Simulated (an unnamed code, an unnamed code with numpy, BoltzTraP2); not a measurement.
# NaTlI2 (invented, CuAu-ordered zincblende type): band edges against volume, part 4 of 4

Aim: follow the gap, extrema and masses of NaTlI2 (invented, CuAu-ordered zincblende type) with volume. The cell was relaxed beforehand at this level; its volume lies 28.4 % over that of the starting entry.

unnamed code; DFT PBEsol, scalar-relativistic, plane waves, PAW.

So far, gap on the ground-state mesh (eV): step 2 (tighter thresholds) 2.62; step 6 (effective masses, V/V0 1.06) 2.69; step 9 (curvature at the band edges, V/V0 1.03) 2.66; step 12 (effective masses, V/V0 0.97) 2.58; step 15 (curvature at the band edges, V/V0 0.94) 2.54.

## (17) Bands over the whole zone, band mesh 8×8×6, V/V0 0.9

Input file input.yaml:

```yaml
crystal:
  lattice:
    - [5.0332711864, 0.0, 0.0]
    - [0.0, 5.0332711864, 0.0]
    - [0.0, 0.0, 7.1973839731]
  atoms:
    - { symbol: Na, position: [0.0, 0.0, 0.0] }
    - { symbol: Tl, position: [0.5, 0.5, 0.5] }
    - { symbol: I, position: [0.0, 0.5, 0.2145871756] }
    - { symbol: I, position: [0.5, 0.0, 0.7854128244] }
kpoints:
  mp_grid: { grid: [6, 6, 4] }
  band_path:
    path:
      - [[0.0, 0.0, 0.0], [0.0, 0.5, 0.0], [0.5, 0.5, 0.0], [0.0, 0.0, 0.0], [0.0, 0.0, 0.5], [0.0, 0.5, 0.5], [0.5, 0.5, 0.5], [0.0, 0.0, 0.5]]
      - [[0.0, 0.5, 0.0], [0.0, 0.5, 0.5]]
      - [[0.5, 0.5, 0.0], [0.5, 0.5, 0.5]]
    npoints: 8
hamiltonian:
  xc: pbesol
scf:
  occupations: { method: gaussian, width: 0.01 }
  n_extra_bands: 10
output:
  eigenvalues: true
  boltztrap: { nscf_kmesh: [8, 8, 6] }
checkpoint:
  read: start.run
  write: ck
  compress: false
  write_wavefunctions: false
  write_every: 100000
```

Started as:

```
> dft run input.yaml --threads 4 --pin off --max-ram 8192MiB --backend cpu --events-out ev --progress --plain --runs-dir out
```

Numbers of over 12 decimals in the logs are rounded to 6 here.

Log:

```text
[...]
Crystal: 4 atoms, lattice volume = 182.337 Å³
Basis set: ecut = 420 eV, 3581 PW (Γ)
Bands: 38, of which v1, the nominal top of the filled ones, is band 28 counted from 1 (27 counted from 0)
Symmetry: 8 space group operations
[...]
k-points: 30 of 144 (time reversal used)
[...]
--- Band table (eV; the first three rows and the last of 30) ---
  k-point 0: bands = [... 24 lower, 1.4070, 1.5783, 1.5783, 1.7051, 5.7658, 6.5932, 7.0015, 7.0015, ... 6 higher]
  k-point 1: bands = [... 24 lower, 1.0277, 1.4734, 1.4734, 2.2109, 5.5991, 6.8814, 7.0998, 7.0998, ... 6 higher]
  k-point 2: bands = [... 24 lower, 1.2223, 1.2563, 1.2563, 2.5291, 5.4069, 7.2053, 7.2053, 7.3622, ... 6 higher]
  k-point 29: bands = [... 24 lower, 0.8373, 0.8373, 0.9665, 2.9402, 6.4256, 6.4256, 7.8778, 8.2554, ... 6 higher]
[key lines of the parts left out:]
SCF converged after 3 iterations
Free energy (F): -27639.253634 eV
Fermi energy:    4.173555 eV
```

It took 19 s on 4 threads of Arm Neoverse V1, shared host; peak memory 0.6 GiB.

Electronic bands along the path, in eV, zero at the Fermi level of the run; v1 is the highest filled band, c1 the lowest empty one:

```
    point     v4     v3     v2     v1    c1    c2    c3    c4
        Γ  -2.77  -2.60  -2.60  -2.47  1.59  2.42  2.83  2.83
  halfway  -3.11  -2.95  -2.65  -1.74  1.87  2.33  2.91  3.46
        X  -3.35  -2.86  -2.84  -1.47  2.11  2.42  2.99  3.70
  halfway  -3.31  -3.17  -3.01  -1.58  1.74  1.94  3.32  4.26
        M  -3.25  -3.25  -3.06  -1.90  1.39  1.39  3.73  4.28
  halfway  -3.37  -2.97  -2.91  -1.57  1.78  2.30  3.00  4.34
        Γ  -2.77  -2.60  -2.60  -2.47  1.59  2.42  2.83  2.83
  halfway  -3.15  -2.70  -2.70  -1.96  1.43  2.71  2.93  2.93
        Z  -2.95  -2.92  -2.92  -1.64  1.23  3.03  3.03  3.19
  halfway  -2.96  -2.90  -2.88  -1.81  1.92  2.42  2.86  3.65
        R  -2.84  -2.84  -2.84  -2.22  1.84  2.69  2.94  3.86
  halfway  -3.21  -3.05  -2.92  -1.55  2.13  2.28  3.61  3.91
        A  -3.34  -3.34  -3.21  -1.23  2.25  2.25  3.70  4.08
  halfway  -3.31  -2.96  -2.77  -1.60  2.16  2.54  2.76  4.39
        Z  -2.95  -2.92  -2.92  -1.64  1.23  3.03  3.03  3.19
jump to X  -3.35  -2.86  -2.84  -1.47  2.11  2.42  2.99  3.70
  halfway  -3.04  -2.85  -2.84  -1.78  1.98  2.67  2.83  3.72
        R  -2.84  -2.84  -2.84  -2.22  1.84  2.69  2.94  3.86
jump to M  -3.25  -3.25  -3.06  -1.90  1.39  1.39  3.73  4.28
  halfway  -3.29  -3.29  -3.13  -1.54  1.74  1.74  3.99  4.03
        A  -3.34  -3.34  -3.21  -1.23  2.25  2.25  3.70  4.08
```

The path shows an indirect gap of 2.47 eV (valence top at A, conduction bottom at Z). The least direct gap is 2.88 eV.

## (18) Effective masses, V/V0 0.9

input.yaml, the sections that differ from step 17:

```yaml
kpoints:
  mp_grid: { grid: [6, 6, 4] }
output:
  eigenvalues: true
  eigenstates:
    kpoints:
      - [0.0, 0.0, -0.5]
      - [0.00640856, 0.0, -0.5]
      - [0.0, 0.00640856, -0.5]
      - [0.0, 0.0, -0.490836006]
      - [0.004531536, 0.004531536, -0.5]
      - [0.004531536, -0.004531536, -0.5]
      - [0.004531536, 0.0, -0.493520078]
      - [0.004531536, 0.0, -0.506479922]
      [... 257 more points cut here ...]
# crystal, hamiltonian, scf, checkpoint: as in step 17
```

Log:

```text
[...]
Crystal: 4 atoms, lattice volume = 182.337 Å³
Basis set: ecut = 420 eV, 3581 PW (Γ)
Bands: 38, of which v1, the nominal top of the filled ones, is band 28 counted from 1 (27 counted from 0)
Symmetry: 8 space group operations
[...]
k-points: 30 of 144 (time reversal used)
[...]
--- Band table (eV; the first three rows and the last of 30) ---
  k-point 0: bands = [... 24 lower, 1.4070, 1.5783, 1.5783, 1.7051, 5.7658, 6.5932, 7.0015, 7.0015, ... 6 higher]
  k-point 1: bands = [... 24 lower, 1.0277, 1.4734, 1.4734, 2.2109, 5.5991, 6.8814, 7.0998, 7.0998, ... 6 higher]
  k-point 2: bands = [... 24 lower, 1.2223, 1.2563, 1.2563, 2.5291, 5.4069, 7.2053, 7.2053, 7.3622, ... 6 higher]
  k-point 29: bands = [... 24 lower, 0.8373, 0.8373, 0.9665, 2.9402, 6.4256, 6.4256, 7.8778, 8.2554, ... 6 higher]
[key lines of the parts left out:]
SCF converged after 3 iterations
Free energy (F): -27639.253634 eV
Fermi energy:    4.173555 eV
```

Wall time 44 s (4 threads); peak memory 1.1 GiB.

At V/V0 = 0.9 the gap is 2.47 eV, from A to Z, against 2.54 eV (A to Z) at 0.94.

## (19) Another volume, V/V0 0.85

The next volume of the series.

The cell differs from the one that the last finished run ended in (a 5.033 → 4.940 Å, b 5.033 → 4.940 Å, c 7.197 → 7.056 Å).

Input file input.yaml:

```yaml
crystal:
  lattice:
    - [4.9402151242, 0.0, 0.0]
    - [0.0, 4.9402151242, 0.0]
    - [0.0, 0.0, 7.0560236449]
  atoms:
    - { symbol: Na, position: [0.0, 0.0, 0.0] }
    - { symbol: Tl, position: [0.5, 0.5, 0.5] }
    - { symbol: I, position: [0.0, 0.5, 0.2192142035] }
    - { symbol: I, position: [0.5, 0.0, 0.7807857965] }
kpoints:
  mp_grid: { grid: [6, 6, 4] }
hamiltonian:
  xc: pbesol
scf:
  occupations: { method: gaussian, width: 0.02 }
output:
  forces: true
  stress: true
  eigenvalues: true
relax:
  adjacent_minimum: "off"
  f_tol: 0.001
  max_steps: 60
  cell: { stress_tol: 0.02, fix: [volume] }
```

Log:

```text
[...]
Crystal: 4 atoms, lattice volume = 172.207 Å³
Basis set: ecut = 420 eV, 3355 PW (Γ), exchange–correlation on 72×72×96 points (8 copies of the dense FFT grid, shifted against one another)
Bands: 34, of which v1, the nominal top of the filled ones, is band 28 counted from 1 (27 counted from 0)
Symmetry: 8 space group operations
[...]
k-points: 30 of 144 (time reversal used)
[...]
--- Relaxed structure (18 steps of the walk, 18 accepted, 2 SCFs on fresh bases) ---
[...]
cell:  # Å, volume = 172.2074 Å³
    - [4.485620, 0, 0]
    - [0, 4.485620, 0.0]
    - [0, 0.0, 8.558680]
  atoms:
    - { symbol: Na, position: [0, 0, -3.9950626448081616e-19] }
    - { symbol: Tl, position: [0.5, 0.5, 0.5] }
    - { symbol: I, position: [0, 0.5, 0.224826] }
    - { symbol: I, position: [0.5, 0, 0.775174] }
[key lines of the parts left out:]
SCF converged after 9 iterations
Free energy (F): -27639.189327 eV
Fermi energy:    4.336895 eV
P = ⅓ Tr σ = 1.5424 GPa (15.424 kbar)
```

Wall time 87 s (4 threads); peak memory 0.55 GiB; 5.7 min of CPU time.

The relaxation ends with a largest force component of 8.2e-5 eV/Å.

## (20) Bands over the whole zone, band mesh 10×10×6, V/V0 0.85

Input file input.yaml:

```yaml
crystal:
  lattice:
    - [4.4856200513, 0.0, 0.0]
    - [0.0, 4.4856200513, 0.0]
    - [0.0, 0.0, 8.5586798327]
  atoms:
    - { symbol: Na, position: [0.0, 0.0, 0.0] }
    - { symbol: Tl, position: [0.5, 0.5, 0.5] }
    - { symbol: I, position: [0.0, 0.5, 0.2248263906] }
    - { symbol: I, position: [0.5, 0.0, 0.7751736094] }
kpoints:
  mp_grid: { grid: [6, 6, 4] }
  band_path:
    path:
      - [[0.0, 0.0, 0.0], [0.0, 0.5, 0.0], [0.5, 0.5, 0.0], [0.0, 0.0, 0.0], [0.0, 0.0, 0.5], [0.0, 0.5, 0.5], [0.5, 0.5, 0.5], [0.0, 0.0, 0.5]]
      - [[0.0, 0.5, 0.0], [0.0, 0.5, 0.5]]
      - [[0.5, 0.5, 0.0], [0.5, 0.5, 0.5]]
    npoints: 8
hamiltonian:
  xc: pbesol
scf:
  occupations: { method: gaussian, width: 0.01 }
  n_extra_bands: 10
output:
  eigenvalues: true
  boltztrap: { nscf_kmesh: [10, 10, 6] }
checkpoint:
  read: start.run
  write: ck
  compress: false
  write_wavefunctions: false
  write_every: 100000
```

Log:

```text
[...]
Crystal: 4 atoms, lattice volume = 172.207 Å³
Basis set: ecut = 420 eV, 3357 PW (Γ)
Bands: 38, of which v1, the nominal top of the filled ones, is band 28 counted from 1 (27 counted from 0)
Symmetry: 8 space group operations
[...]
k-points: 30 of 144 (time reversal used)
[...]
--- Band table (eV; the first three rows and the last of 30) ---
  k-point 0: bands = [... 24 lower, 1.9882, 2.1688, 2.3463, 2.3463, 6.6501, 7.5202, 7.7936, 7.7936, ... 6 higher]
  k-point 1: bands = [... 24 lower, 2.0320, 2.2933, 2.2933, 2.6769, 6.3645, 7.6591, 7.8680, 7.8680, ... 6 higher]
  k-point 2: bands = [... 24 lower, 2.1106, 2.2054, 2.2054, 3.0497, 6.0730, 7.8228, 7.9477, 7.9477, ... 6 higher]
  k-point 29: bands = [... 24 lower, 1.2607, 1.2841, 1.2841, 2.8286, 6.2155, 6.2155, 7.5820, 8.0791, ... 6 higher]
[key lines of the parts left out:]
SCF converged after 3 iterations
Free energy (F): -27639.189325 eV
Fermi energy:    4.336861 eV
```

Elapsed: 20 s, on 4 threads; peak memory 0.62 GiB.

## (21) Curvature at the band edges, V/V0 0.85

input.yaml, the sections that differ from step 20:

```yaml
kpoints:
  mp_grid: { grid: [6, 6, 4] }
output:
  eigenvalues: true
  eigenstates:
    kpoints:
      - [0.0, -0.5, -0.5]
      - [0.005711269, -0.5, -0.5]
      - [0.0, -0.494288731, -0.5]
      - [0.0, -0.5, -0.48910275]
      - [0.004038477, -0.495961523, -0.5]
      - [0.004038477, -0.504038477, -0.5]
      - [0.004038477, -0.5, -0.492294481]
      - [0.004038477, -0.5, -0.507705519]
      [... 257 more points cut here ...]
# crystal, hamiltonian, scf, checkpoint: as in step 20
```

Log:

```text
[...]
Crystal: 4 atoms, lattice volume = 172.207 Å³
Basis set: ecut = 420 eV, 3357 PW (Γ)
Bands: 38, of which v1, the nominal top of the filled ones, is band 28 counted from 1 (27 counted from 0)
Symmetry: 8 space group operations
[...]
k-points: 30 of 144 (time reversal used)
[...]
--- Band table (eV; the first three rows and the last of 30) ---
  k-point 0: bands = [... 24 lower, 1.9882, 2.1688, 2.3463, 2.3463, 6.6501, 7.5202, 7.7936, 7.7936, ... 6 higher]
  k-point 1: bands = [... 24 lower, 2.0320, 2.2933, 2.2933, 2.6769, 6.3645, 7.6591, 7.8680, 7.8680, ... 6 higher]
  k-point 2: bands = [... 24 lower, 2.1106, 2.2054, 2.2054, 3.0497, 6.0730, 7.8228, 7.9477, 7.9477, ... 6 higher]
  k-point 29: bands = [... 24 lower, 1.2607, 1.2841, 1.2841, 2.8286, 6.2155, 6.2155, 7.5820, 8.0791, ... 6 higher]
[key lines of the parts left out:]
SCF converged after 3 iterations
Free energy (F): -27639.189325 eV
Fermi energy:    4.336861 eV
```

Wall time 39 s (4 threads); peak memory 1 GiB.

Principal masses from central differences at 0.008 and 0.03 1/Å; none where several bands meet, where no mass tensor could be fitted or where the gap at the point is too small for a parabola. Band extrema:

```
      band             point      k1      k2    k3  valleys in the zone  degeneracy  E - E_VBM (eV)  direct gap there (eV)  m1 (m_e)  m2 (m_e)  m3 (m_e)  DOS mass of one valley (m_e)  conductivity mass (m_e)  non-parabolicity (1/eV)
conduction                 R       0    -0.5  -0.5                    2           1           2.544                  3.252     0.491     0.666      1.11                         0.714                    0.676                        -
conduction                 M    -0.5    -0.5     0                    1           2           2.746                  3.358         -         -         -                             -                        -                        -
conduction                 Z       0       0  -0.5                    1           1           3.001                  3.023     0.322     0.322     0.345                          0.33                    0.329                        -
   valence  (0.11,0.11,-0.5)  0.1146  0.1146  -0.5                    4           1               0                  3.545     0.593     0.933      3.16                           1.2                    0.976                        -
   valence          Γ-M 0.46   0.231  0.2272     0                    4           1         -0.0585                  3.373     0.865      7.81      11.4                          4.26                     2.19                        -
```

At V/V0 = 0.85 the gap is 2.54 eV, from k = (0.11, 0.11, -0.5) to R, against 2.47 eV (A to Z) at 0.9.

## (22) The series

This step: DFT PBEsol, scalar-relativistic, plane waves, PAW (unnamed code with numpy post-processing).

Series, by row:

```
V/V0  pressure (GPa)  gap (eV)      VBM  CBM  electron conductivity mass (m_e)  hole conductivity mass (m_e)
1.06           -0.55     2.688        A    Z                              0.54                          1.11
1.03            -0.3     2.658        A    Z                             0.527                          1.05
   1               0     2.624        A    Z                             0.512                         0.995
0.97            0.35     2.583        A    Z                             0.497                         0.938
0.94            0.77     2.537        A    Z                             0.483                         0.884
 0.9            1.46     2.467        A    Z                             0.464                         0.813
0.85            1.54     2.544  general    R                             0.676                         0.976
```

The gap by pressure:

```
pressure (GPa)  gap (eV)
        -0.550      2.69
        -0.300      2.66
         0.000      2.62
         0.350      2.58
         0.770      2.54
         1.460      2.47
         1.540      2.54
```

## (23) Outcome

| Property | Result |
| --- | --- |
| V/V0, first and last | 1.06 and 0.85 |
| pressure (GPa), first and last | -0.55 and 1.54 |
| gap (eV), first and last | 2.688 and 2.544 |
| VBM, first and last | A and general |
| CBM, first and last | Z and R |
| electron conductivity mass (m_e), first and last | 0.54 and 0.676 |
| hole conductivity mass (m_e), first and last | 1.11 and 0.976 |

In words: A parabola through the 4 points from -0.6 to 0.3 GPa with the conduction minimum at Z gives a gap of 2.62 eV and a slope of -117 meV/GPa at zero pressure. The conduction-band minimum moves to another point within the series. A real crystal may change phase within this range. Semilocal functionals usually give gaps that are too small, and light masses that are too light along with them. Spin–orbit coupling is left out, which can shift and split bands of the heavier elements. The structure was built on a prototype and is not known to exist; its stability against other structures was not tested.

[Launcher and loader lines and one remark on files are left out of these logs.]

[Logs are printed without paths, hosts, clocks, repeated set-up lines and the standing remarks that a program may print on its own settings, such as how far it seeks lower states.]

[Hosts, paths, dates, database ids (printed as entryN), source tags and the programs' standing remarks are cut or masked in the printed files.]
